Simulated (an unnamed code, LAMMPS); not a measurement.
## Finding the fault: Li+ TFSI- in sulfolane at 300 K (166 atoms)

Program: the unnamed code. The cell: 24 O, 12 S, 42 C, 80 H, 1 N, 6 F and 1 Li.

input.yaml reads:

```yaml
crystal:
  lattice:
    - [12.24636, 0.0, 0.0]
    - [0.0, 12.24636, 0.0]
    - [0.0, 0.0, 12.24636]
  atoms:
    - { symbol: O, position: [0.23516, 0.62149, 0.53236] }
    - { symbol: S, position: [0.33435, 0.62293, 0.59921] }
    - { symbol: O, position: [0.33131, 0.64685, 0.71459] }
    - { symbol: C, position: [0.40833, 0.50578, 0.57764] }
    - { symbol: C, position: [0.51558, 0.54266, 0.5237] }
    - { symbol: C, position: [0.48763, 0.65019, 0.4623] }
    - { symbol: C, position: [0.42241, 0.71723, 0.53686] }
    - { symbol: H, position: [0.3498, 0.4531, 0.5347] }
    - { symbol: H, position: [0.43121, 0.46371, 0.65738] }
    - { symbol: H, position: [0.5798, 0.56613, 0.58627] }
    - { symbol: H, position: [0.54644, 0.48264, 0.46685] }
    - { symbol: H, position: [0.55699, 0.70196, 0.43707] }
    - { symbol: H, position: [0.44137, 0.62998, 0.38561] }
    - { symbol: H, position: [0.38279, 0.78184, 0.49314] }
    - { symbol: H, position: [0.4719, 0.7543, 0.606] }
    - { symbol: O, position: [0.48623, 0.27113, 0.60629] }
    - { symbol: S, position: [0.44854, 0.21974, 0.5052] }
    - { symbol: O, position: [0.3484, 0.25351, 0.45744] }
    [... 142 atom lines left out ...]
    - { symbol: O, position: [0.61115, 0.38671, 0.9644] }
    - { symbol: C, position: [0.53153, 0.57295, 0.88088] }
    - { symbol: F, position: [0.53199, 0.56973, 0.76878] }
    - { symbol: F, position: [0.43045, 0.53151, 0.91199] }
    - { symbol: F, position: [0.53257, 0.67828, 0.91547] }
    - { symbol: Li, position: [0.76644, 0.44328, 0.66118] }
kpoints:
  mp_grid: { grid: [1, 1, 1] }
hamiltonian:
  xc: pbe
  dispersion: d3bj
scf:
  occupations: { method: fixed }
  eigensolver: { kind: { support_functions: { accuracy: tight } } }
  max_iter: 100
output:
  forces: true
```

Run with:

```sh
$ dft run input.yaml --threads 4 --pin off --max-ram 15872MiB --backend cpu --events-out ev --progress --plain --runs-dir out
```

The log of the run:

```text
Error: YAML parse error: error: line 180 column 47: unknown variant `tight`, expected one of low, medium, high
   --> <input>:180:47
    |
178 | scf:
179 |   occupations: { method: fixed }
180 |   eigensolver: { kind: { support_functions: { accuracy: tight } } }
    |                                               ^ unknown variant `tight`, expected one of low, medium, high
181 |   max_iter: 100
182 | output:
    |
```

Wall time 0.02 s (4 threads of Arm Neoverse V2, shared host); peak memory 0.022 GiB.

What is at fault here, and what would mend it?

An unknown accuracy word: support_functions.accuracy = "tight".

The fix is to type low, medium or high.

The program refused it before any cycle.

[Logs are printed without paths, hosts, clocks, repeated set-up lines and the standing remarks that a program may print on its own settings, such as how far it seeks lower states.]

[Hosts, paths, dates, database ids (printed as entryN), source tags and the programs' standing remarks are cut or masked in the printed files.]
